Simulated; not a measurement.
Consider SrCrO3 (Pm-3m).

```
Sr Cr O
1.0
     0.00000   -3.82000    0.00000
     0.00000    0.00000    3.82000
    -3.82000    0.00000    0.00000
Sr Cr O
1 1 3
Direct
  0.00000 0.00000 0.00000
  0.50000 0.50000 0.50000
  0.50000 0.50000 0.00000
  0.50000 0.00000 0.50000
  0.00000 0.50000 0.50000
```

 The program's search for lower electronic states was switched off, so nothing shows that the state found is the lowest. PAW set soft_2, made with PBE.

A constrained-RPA run (non-magnetic LDA; Cr d + anion p, bands v10 to c4, 4×4×4 mesh, medium accuracy) builds 14 functions on bands 12 eV wide, with 20.0 electrons in the window. The bare on-site interaction is 22.0 eV and the bare J 0.78 eV.

Question: What U and J survive the screening?

On the Cr d shell, U = 10.88 eV (49 % of the bare value), U′ = 9.57 eV, J = 0.65 eV.

The parent state is non-magnetic and the interaction static (zero frequency); U depends on the window and the orbitals, so it belongs to this model alone. A window that holds the anion p bands defines a model with explicit ligands; its U belongs to that model and is not the U of DFT+U.

Cost of the run (SCF and constrained RPA, LDA, SrCrO3, 5 atoms, k-mesh 8×8×8, cutoff 420 eV, screening k-mesh 4×4×4): 46 s of wall time on 16 threads of Intel Xeon 6975P-C (Granite Rapids), shared host.

[Paths, hosts, dates, memory and timing lines, banners, echoed tables and standing remarks are left out of the program output.]

[Logs are printed without paths, hosts, clocks, repeated set-up lines and the standing remarks that a program may print on its own settings, such as how far it seeks lower states.]

[Runs of the session that timed out or met a known fault of the program may be left out.]

[Hosts, paths, dates, database ids (printed as entryN), source tags and the programs' standing remarks are cut or masked in the printed files.]
